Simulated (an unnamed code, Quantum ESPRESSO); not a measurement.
# Charging Cu(100), 5 layers, part 2 of 5

Wanted: the capacitance of Cu(100), 5 layers by the effective screening medium.

Quantum ESPRESSO 7.5; plane-wave DFT, PBE, GBRV ultrasoft pseudopotentials; geometry by the unnamed code with PAW datasets.

So far. Step 2 (Geometry from the unnamed code):  Held were the atoms numbered 1, 2 and 3; the forces quoted are those on the free ones.

## Step 3: Ground state: charge -0.0195 e

ESM with bc3 puts vacuum below and a metal electrode at the cell's upper end, z = c/2, which holds the counter charge and sets the zero of potential. tot_charge counts missing electrons, so a negative value adds electrons. The energies and forces that the log prints for charged cells are not used here.

Level of this step: plane-wave DFT, PBE, GBRV ultrasoft pseudopotentials (Quantum ESPRESSO 7.5).

q0.in

```
&control
  prefix = 'q0'
  outdir = './out'
  pseudo_dir = './pseudo'
  calculation = 'scf'
  tprnfor = .true.
/
&system
  ibrav = 0
  nat = 5
  ntyp = 1
  ecutwfc = 40
  ecutrho = 200
  occupations = 'smearing'
  smearing = 'mv'
  degauss = 0.02
  assume_isolated = 'esm'
  esm_bc = 'bc3'
  tot_charge = -0.0195
/
&electrons
  conv_thr = 1e-08
  mixing_beta = 0.4
  electron_maxstep = 120
  mixing_mode = 'local-TF'
/
ATOMIC_SPECIES
  Cu  63.5460  cu_pbe_v1.2.uspp.F.UPF
CELL_PARAMETERS angstrom
  2.55265548010000 0.00000000000000 0.00000000000000
  0.00000000000000 2.55265548010000 0.00000000000000
  0.00000000000000 0.00000000000000 22.22000000000000
ATOMIC_POSITIONS crystal
  Cu  0.000000000000 0.000000000000 -0.049761227047
  Cu  0.500000000000 0.500000000000 0.031471896253
  Cu  0.000000000000 0.000000000000 0.112705019553
  Cu  0.500000000000 0.500000000000 0.195136267687
  Cu  0.000000000000 0.000000000000 0.274783729297
K_POINTS automatic
  10 10 1 0 0 0
```

Started as:

```console
$ OMP_NUM_THREADS=1 mpirun -n 4 pw.x -nk 4 -in q0.in > q0.out
```

Output:

```text
Program PWSCF v.7.5 starts
[citation notice left out]

     Parallel version (MPI & OpenMP), running on       4 processor cores
     Number of MPI processes:                 4
     Threads/MPI process:                     1

     MPI processes distributed on     1 nodes
[...]
Current dimensions of program PWSCF are:
     Max number of different atomic species (ntypx) = 10
     Max number of k-points (npk) =  40000
     Max angular momentum in pseudopotentials (lmaxx) =  4
     Message from routine setup:
     using ibrav=0 with symmetry is DISCOURAGED, use correct ibrav instead

     K-points division:     npool     =       4
     Subspace diagonalization in iterative solution of the eigenvalue problem:
     a serial algorithm will be used

     G-vector sticks info
     --------------------
     sticks:   dense  smooth     PW     G-vecs:    dense   smooth      PW
     Sum         373     293     97                46657    33469    6321

     Using Slab Decomposition

     bravais-lattice index     =            0
     lattice parameter (alat)  =       4.8238  a.u.
     unit-cell volume          =     977.0686 (a.u.)^3
     number of atoms/cell      =            5
     number of atomic types    =            1
     number of electrons       =        95.02
     number of Kohn-Sham states=           57
     kinetic-energy cutoff     =      40.0000  Ry
     charge density cutoff     =     200.0000  Ry
     scf convergence threshold =      1.0E-08
     mixing beta               =       0.4000
     number of iterations used =            8  local-TF  mixing
     Exchange-correlation= SLA  PW   PBE  PBE
                           (   1   4   3   4   0   0   0)

     Effective Screening Medium Method
     =================================
     Boundary Conditions: Vacuum-Slab-Metal
     total charge in unit cell        =  -0.0195
     grid points for fit at edges     =        4

     celldm(1)=   4.823820  celldm(2)=   0.000000  celldm(3)=   0.000000
     celldm(4)=   0.000000  celldm(5)=   0.000000  celldm(6)=   0.000000

     crystal axes: (cart. coord. in units of alat)
               a(1) = (   1.000000   0.000000   0.000000 )
               a(2) = (   0.000000   1.000000   0.000000 )
               a(3) = (   0.000000   0.000000   8.704661 )

     reciprocal axes: (cart. coord. in units 2 pi/alat)
               b(1) = (  1.000000  0.000000  0.000000 )
               b(2) = (  0.000000  1.000000  0.000000 )
               b(3) = (  0.000000  0.000000  0.114881 )

     PseudoPot. # 1 for Cu read from file:
     ./pseudo/cu_pbe_v1.2.uspp.F.UPF
     Pseudo is Ultrasoft + core correction, Zval = 19.0
     Generated by new atomic code, or converted to UPF format
     Using radial grid of  867 points,  6 beta functions with:
                l(1) =   0
                l(2) =   0
                l(3) =   1
                l(4) =   1
                l(5) =   2
                l(6) =   2
     Q(r) pseudized with  8 coefficients,  rinner =    1.150   1.150   1.150
                                                       1.150   1.150

     atomic species   valence    mass     pseudopotential
     Cu               19.00    63.54600     Cu( 1.00)

      8 Sym. Ops. (no inversion) found

   Cartesian axes

     site n.     atom                  positions (alat units)
         1        Cu     tau(   1) = (   0.0000000   0.0000000  -0.4331546  )
         2        Cu     tau(   2) = (   0.5000000   0.5000000   0.2739522  )
         3        Cu     tau(   3) = (   0.0000000   0.0000000   0.9810590  )
         4        Cu     tau(   4) = (   0.5000000   0.5000000   1.6985950  )
         5        Cu     tau(   5) = (   0.0000000   0.0000000   2.3918991  )

     number of k points=    21  Marzari-Vanderbilt smearing, width (Ry)=  0.0200
                       cart. coord. in units 2pi/alat
        k(    1) = (   0.0000000   0.0000000   0.0000000), wk =   0.0200000
        k(    2) = (   0.0000000   0.1000000   0.0000000), wk =   0.0800000
        k(    3) = (   0.0000000   0.2000000   0.0000000), wk =   0.0800000
        k(    4) = (   0.0000000   0.3000000   0.0000000), wk =   0.0800000
        k(    5) = (   0.0000000   0.4000000   0.0000000), wk =   0.0800000
        k(    6) = (   0.0000000  -0.5000000   0.0000000), wk =   0.0400000
        k(    7) = (   0.1000000   0.1000000   0.0000000), wk =   0.0800000
        k(    8) = (   0.1000000   0.2000000   0.0000000), wk =   0.1600000
        k(    9) = (   0.1000000   0.3000000   0.0000000), wk =   0.1600000
        k(   10) = (   0.1000000   0.4000000   0.0000000), wk =   0.1600000
[...]
k(   21) = (  -0.5000000  -0.5000000   0.0000000), wk =   0.0200000

     Dense  grid:    46657 G-vectors     FFT dimensions: (  24,  24, 192)

     Smooth grid:    33469 G-vectors     FFT dimensions: (  20,  20, 180)

     Initial potential from superposition of free atoms

     starting charge      90.0000, renormalised to      95.0195

     negative rho (up, down):  1.593E-04 0.000E+00
     Starting wfcs are   65 randomized atomic wfcs

     Self-consistent Calculation

     iteration #  1     ecut=    40.00 Ry     beta= 0.40
     Davidson diagonalization with overlap
     c_bands:  3 eigenvalues not converged
     ethr =  1.00E-02,  avg # of iterations =  8.6

     negative rho (up, down):  5.346E-02 0.000E+00

     total energy              =   -2014.10224088 Ry
     estimated scf accuracy    <      47.28835395 Ry

     iteration #  2     ecut=    40.00 Ry     beta= 0.40
[...]
negative rho (up, down):  5.720E-02 0.000E+00

[...]
total energy              =   -2017.40245991 Ry
     estimated scf accuracy    <      35.67259687 Ry

     iteration #  3     ecut=    40.00 Ry     beta= 0.40
[...]
negative rho (up, down):  5.365E-02 0.000E+00

[...]
total energy              =   -2018.34235224 Ry
     estimated scf accuracy    <       1.43519720 Ry

     iteration #  4     ecut=    40.00 Ry     beta= 0.40
[...]
negative rho (up, down):  4.665E-02 0.000E+00

[...]
total energy              =   -2018.63459431 Ry
     estimated scf accuracy    <       0.46326741 Ry

[...]
iteration # 32     ecut=    40.00 Ry     beta= 0.40
[...]
c_bands:  1 eigenvalues not converged
     c_bands:  1 eigenvalues not converged
     c_bands:  1 eigenvalues not converged
     c_bands:  2 eigenvalues not converged
[...]
negative rho (up, down):  1.124E-04 0.000E+00

[...]
total energy              =   -2018.82586080 Ry
     estimated scf accuracy    <       0.00039756 Ry

     iteration # 33     ecut=    40.00 Ry     beta= 0.40
[...]
c_bands:  1 eigenvalues not converged
     c_bands:  2 eigenvalues not converged
[...]
negative rho (up, down):  1.554E-04 0.000E+00

[...]
total energy              =   -2018.82820182 Ry
     estimated scf accuracy    <       0.00001680 Ry

     iteration # 34     ecut=    40.00 Ry     beta= 0.40
[...]
c_bands:  2 eigenvalues not converged
     c_bands:  1 eigenvalues not converged
[...]
negative rho (up, down):  1.861E-04 0.000E+00

[...]
total energy              =   -2018.83046313 Ry
     estimated scf accuracy    <       0.00000271 Ry

     iteration # 35     ecut=    40.00 Ry     beta= 0.40
[...]
c_bands:  1 eigenvalues not converged
     c_bands:  1 eigenvalues not converged
[...]
negative rho (up, down):  1.092E-04 0.000E+00

[...]
total energy              =   -2018.83043940 Ry
     estimated scf accuracy    <       0.00000097 Ry

     iteration # 36     ecut=    40.00 Ry     beta= 0.40
[...]
c_bands:  1 eigenvalues not converged
[...]
negative rho (up, down):  6.415E-05 0.000E+00

[...]
total energy              =   -2018.82983319 Ry
     estimated scf accuracy    <       0.00000053 Ry

     iteration # 37     ecut=    40.00 Ry     beta= 0.40
[...]
c_bands:  1 eigenvalues not converged
[...]
negative rho (up, down):  7.630E-05 0.000E+00

[...]
total energy              =   -2018.82986884 Ry
     estimated scf accuracy    <       0.00000023 Ry

     iteration # 38     ecut=    40.00 Ry     beta= 0.40
[...]
negative rho (up, down):  7.137E-05 0.000E+00

[...]
total energy              =   -2018.82981197 Ry
     estimated scf accuracy    <       0.00000006 Ry

     iteration # 39     ecut=    40.00 Ry     beta= 0.40
[...]
negative rho (up, down):  6.809E-05 0.000E+00

[...]
End of self-consistent calculation

          k = 0.0000 0.0000 0.0000 (  4145 PWs)   bands (ev):

  -115.2388-115.2303-115.1991-114.8153-114.7773 -72.6484 -72.6233 -72.6026
   -72.6026 -72.5940 -72.5940 -72.5715 -72.5517 -72.5517 -72.1966 -72.1966
   -72.1896 -72.1608 -72.1608 -72.1495 -11.6939 -10.5658  -8.8870  -7.5981
    -7.4580  -6.9654  -6.6538  -6.1789  -5.8010  -5.6708  -5.5463  -5.5463
    -5.2226  -5.2226  -5.1776  -4.9911  -4.8370  -4.7759  -4.7258  -4.7258
    -4.6370  -4.6077  -4.4070  -4.2827  -4.2827  -4.1401  -4.1151  -4.1078
    -4.1078  -2.8538  -1.5963   0.8612   1.7322   2.6332   4.2224   5.1684
     7.6371

          k = 0.0000 0.1000 0.0000 (  4121 PWs)   bands (ev):

  -115.2382-115.2298-115.1987-114.8148-114.7769 -72.6468 -72.6244 -72.6077
   -72.6019 -72.6007 -72.5934 -72.5707 -72.5565 -72.5517 -72.2021 -72.1962
   -72.1892 -72.1663 -72.1604 -72.1490 -11.4539 -10.3382  -8.6869  -7.4384
    -7.3332  -6.9024  -6.6026  -6.1495  -5.8019  -5.6166  -5.5512  -5.5196
    -5.4265  -5.2464  -5.2028  -4.9647  -4.8905  -4.8776  -4.8307  -4.8022
    -4.5452  -4.5310  -4.4902  -4.4360  -4.2205  -4.2043  -4.1776  -4.0824
    -4.0493  -2.4317  -1.1034   1.0979   1.9726   2.8503   4.4566   5.3490
     7.8317

          k = 0.0000 0.2000 0.0000 (  4146 PWs)   bands (ev):

  -115.2369-115.2285-115.1979-114.8137-114.7757 -72.6438 -72.6297 -72.6194
   -72.6151 -72.6000 -72.5918 -72.5710 -72.5677 -72.5517 -72.2163 -72.1952
   -72.1880 -72.1806 -72.1594 -72.1479 -10.7546  -9.6907  -8.1693  -7.0848
    -7.0211  -6.7265  -6.4216  -6.0266  -5.8529  -5.5796  -5.5371  -5.4960
    -5.4864  -5.4593  -5.3226  -5.0773  -5.0409  -4.9573  -4.9172  -4.7672
    -4.7034  -4.6732  -4.5340  -4.4758  -4.3119  -4.2761  -4.1450  -4.1176
    -3.4066  -1.5274   0.0184   1.8027   2.6930   3.4946   5.1554   5.2010
     5.9336

          k = 0.0000 0.3000 0.0000 (  4194 PWs)   bands (ev):

  -115.2353-115.2268-115.1968-114.8122-114.7742 -72.6492 -72.6399 -72.6302
   -72.6242 -72.5977 -72.5897 -72.5789 -72.5734 -72.5517 -72.2338 -72.1982
   -72.1940 -72.1867 -72.1581 -72.1465  -9.6740  -8.7701  -7.6547  -6.9051
    -6.7134  -6.4721  -6.0704  -5.9136  -5.7025  -5.6832  -5.6093  -5.4577
    -5.4330  -5.3869  -5.3773  -5.1907  -5.1692  -5.1239  -5.1155  -4.7629
    -4.6328  -4.5498  -4.5035  -4.3875  -4.2474  -4.2067  -4.1939  -4.1431
    -2.5984  -0.4297   1.4007   2.0448   2.9751   3.2909   3.8913   4.5918
     4.8807

          k = 0.0000 0.4000 0.0000 (  4198 PWs)   bands (ev):

  -115.2340-115.2254-115.1959-114.8110-114.7731 -72.6620 -72.6497 -72.6414
   -72.6207 -72.5960 -72.5879 -72.5844 -72.5774 -72.5518 -72.2479 -72.2124
   -72.1929 -72.1856 -72.1570 -72.1454  -8.4249  -7.9567  -7.4575  -6.9541
    -6.6633  -6.1760  -5.9086  -5.8559  -5.6891  -5.5856  -5.5519  -5.5274
    -5.5014  -5.3951  -5.3924  -5.2806  -5.1878  -4.8616  -4.8024  -4.6620
    -4.5291  -4.3512  -4.3446  -4.1993  -4.1882  -4.1122  -3.9873  -3.7009
    -1.8926  -1.0158   0.7587   1.0924   2.5133   3.1768   4.1804   4.6771
     5.6107

          k = 0.0000-0.5000 0.0000 (  4210 PWs)   bands (ev):

  -115.2335-115.2249-115.1956-114.8106-114.7726 -72.6674 -72.6538 -72.6461
   -72.6182 -72.5953 -72.5871 -72.5857 -72.5795 -72.5519 -72.2533 -72.2178
   -72.1925 -72.1852 -72.1566 -72.1449  -7.6652  -7.6345  -7.4681  -7.0122
    -6.8279  -5.9468  -5.9115  -5.8647  -5.7575  -5.5998  -5.5977  -5.5638
    -5.4713  -5.3723  -5.3422  -5.2357  -5.1881  -4.9053  -4.6497  -4.6235
    -4.4301  -4.2725  -4.2639  -4.2467  -4.1832  -3.2501  -3.0631  -2.8878
    -2.7368  -2.7072   0.4278   0.7856   2.2624   3.0848   4.4412   5.4585
     5.7193

[...]
the Fermi energy is    -2.5962 ev

!    total energy              =   -2018.82982659 Ry
     estimated scf accuracy    <          6.0E-09 Ry
     smearing contrib. (-TS)   =      -0.00075891 Ry
     internal energy E=F+TS    =   -2018.82906768 Ry

     The total energy is F=E-TS. E is the sum of the following terms:
     one-electron contribution = -132508.65733812 Ry
     hartree contribution      =   66246.81695539 Ry
     xc contribution           =    -193.97235485 Ry
     ewald contribution        =   64436.98366989 Ry

     convergence has been achieved in  39 iterations

     negative rho (up, down):  6.809E-05 0.000E+00

     Forces acting on atoms (cartesian axes, Ry/au):

     atom    1 type  1   force =     0.00000000    0.00000000    0.00366107
     atom    2 type  1   force =     0.00000000    0.00000000   -0.00863526
     atom    3 type  1   force =     0.00000000    0.00000000    0.00322676
     atom    4 type  1   force =     0.00000000    0.00000000   -0.00110257
     atom    5 type  1   force =     0.00000000    0.00000000    0.00126648

     Total force =     0.010060     Total SCF correction =     0.001257
     SCF correction compared to forces is large: reduce conv_thr to get better values

[...]
=------------------------------------------------------------------------------=
   JOB DONE.
=------------------------------------------------------------------------------=
[...]
```

Numbers from this step:

| Property | Result |
| --- | --- |
| Fermi energy | -2.596 eV |
| vacuum line at the lower end of the cell, over the Fermi level | 4.451 eV |
| slope of the potential above | -0.5385 eV/Å |
| vacuum line at the upper end of the cell, over the Fermi level | 2.597 eV |

The potential energy, planar mean oscillates, so the rows of the table below give means over windows of 1.85 Å about each position, cut where the curve ends. Its maxima inside the range that stand out by 2 % of the span (Å: eV): -0.2: -1.69, 1.6: -1.75, 3.5: -1.59, 5.2: -2.01, 8.2: 3.94. Its minima: -1.2: -20.3, 0.7: -20.7, 2.5: -20.5, 4.3: -20.5, 6.1: -20.4.

Electrostatic potential energy of an electron; zero at the Fermi level. The potential energy, planar mean by z; means over each step:

```
 z (Å)  potential energy, planar mean (eV)
-10.18                                4.45
 -8.33                                4.45
 -6.48                                4.45
 -4.63                                4.44
 -2.79                                3.33
 -0.94                               -9.66
  0.91                               -10.0
  2.76                               -9.90
  4.61                               -10.2
  6.46                               -8.51
  8.31                                3.75
 10.16                                3.13
```

The run needed 39 iterations to bring the estimated error under 1e-08 Ry.

Inside the slab this potential holds the local part of the pseudopotentials, which can be repulsive at the nuclei; only its value in the vacuum has a meaning of its own.

Gauss's law asks for a slope of 180.95 q/A = -0.542 eV/Å in the gap; the run gives -0.539.

## Step 4: Self-consistent run: charge -0.0098 e

The charge is stepped; where the run before has converged, its density is the start.

q1.in, as its differences from the input of step 3:

```diff
@@ -1,3 +1,3 @@
 &control
-  prefix = 'q0'
+  prefix = 'q1'
   outdir = './out'
@@ -18,3 +18,3 @@
   esm_bc = 'bc3'
-  tot_charge = -0.0195
+  tot_charge = -0.0098
 /
@@ -25,2 +25,3 @@
   mixing_mode = 'local-TF'
+  startingpot = 'file'
 /
```

Started as:

```console
$ cp -r out/q0.save out/q1.save
$ OMP_NUM_THREADS=1 mpirun -n 4 pw.x -nk 4 -in q1.in > q1.out
```

Output:

```text
[banner, memory and clock lines left out]
Program PWSCF v.7.5 starts
[...]
Message from routine setup:
[...]
number of electrons       =        95.01
     number of Kohn-Sham states=           57
     kinetic-energy cutoff     =      40.0000  Ry
     charge density cutoff     =     200.0000  Ry
[...]
number of k points=    21  Marzari-Vanderbilt smearing, width (Ry)=  0.0200
[...]
Dense  grid:    46657 G-vectors     FFT dimensions: (  24,  24, 192)
[...]
The initial density is read from file :
[...]
negative rho (up, down):  6.808E-05 0.000E+00
     Starting wfcs are   65 randomized atomic wfcs
[...]
negative rho (up, down):  7.535E-05 0.000E+00
[...]
estimated scf accuracy    <       0.31714517 Ry
[...]
negative rho (up, down):  1.780E-04 0.000E+00
[...]
estimated scf accuracy    <       0.08403067 Ry
[...]
negative rho (up, down):  9.019E-05 0.000E+00
[...]
estimated scf accuracy    <       0.00230408 Ry
[...]
negative rho (up, down):  7.816E-06 0.000E+00
[...]
estimated scf accuracy    <       0.00166681 Ry
[...]
negative rho (up, down):  3.178E-07 0.000E+00
[...]
estimated scf accuracy    <       0.00097298 Ry
[...]
negative rho (up, down):  1.468E-07 0.000E+00
[...]
estimated scf accuracy    <       0.00032590 Ry
[...]
negative rho (up, down):  1.171E-07 0.000E+00
[...]
estimated scf accuracy    <       0.00016266 Ry
[...]
negative rho (up, down):  1.213E-07 0.000E+00
[...]
estimated scf accuracy    <       0.00010389 Ry
[...]
negative rho (up, down):  1.459E-06 0.000E+00
[...]
estimated scf accuracy    <       0.00005285 Ry
[...]
negative rho (up, down):  3.956E-06 0.000E+00
[...]
estimated scf accuracy    <       0.00003589 Ry
[...]
negative rho (up, down):  7.460E-06 0.000E+00
[...]
estimated scf accuracy    <       0.00000820 Ry
[...]
negative rho (up, down):  4.815E-05 0.000E+00
[...]
estimated scf accuracy    <       0.00000405 Ry
[...]
negative rho (up, down):  6.983E-05 0.000E+00
[...]
estimated scf accuracy    <       0.00000105 Ry
[...]
negative rho (up, down):  5.946E-05 0.000E+00
[...]
estimated scf accuracy    <       0.00000035 Ry
[...]
negative rho (up, down):  6.917E-05 0.000E+00
[...]
estimated scf accuracy    <       0.00000006 Ry
[...]
negative rho (up, down):  6.789E-05 0.000E+00
[...]
estimated scf accuracy    <       0.00000003 Ry
[...]
negative rho (up, down):  7.174E-05 0.000E+00
[...]
the Fermi energy is    -3.4994 ev
!    total energy              =   -2018.82656920 Ry
     estimated scf accuracy    <          4.6E-09 Ry
     smearing contrib. (-TS)   =      -0.00067294 Ry
     internal energy E=F+TS    =   -2018.82589627 Ry
[...]
one-electron contribution = -132502.39641732 Ry
     hartree contribution      =   66240.55646522 Ry
     xc contribution           =    -193.96961406 Ry
     ewald contribution        =   64436.98366989 Ry
     convergence has been achieved in  17 iterations
     negative rho (up, down):  7.174E-05 0.000E+00
[...]
Total force =     0.010290     Total SCF correction =     0.000839
[...]
```

Numbers from this step:

| Quantity | Value |
| --- | --- |
| Fermi energy | -3.499 eV |
| vacuum line at the lower end of the cell, over the Fermi level | 4.458 eV |
| slope of the potential above | -0.2702 eV/Å |
| vacuum line at the upper end of the cell, over the Fermi level | 3.500 eV |

The electrode's potential over the Fermi level goes from 2.597 to 3.500 eV, the far face's from 4.451 to 4.458 eV.

(Continued in part 3 of 5.)

[Logs are printed without paths, hosts, clocks, repeated set-up lines and the standing remarks that a program may print on its own settings, such as how far it seeks lower states.]

[Hosts, paths, dates, database ids (printed as entryN), source tags and the programs' standing remarks are cut or masked in the printed files.]

[Maps of the electrostatic potential energy from the unnamed code leave out the sawtooth potential of an applied field or a dipole correction, so their vacuum need not be flat; planar profiles and work functions include it.]
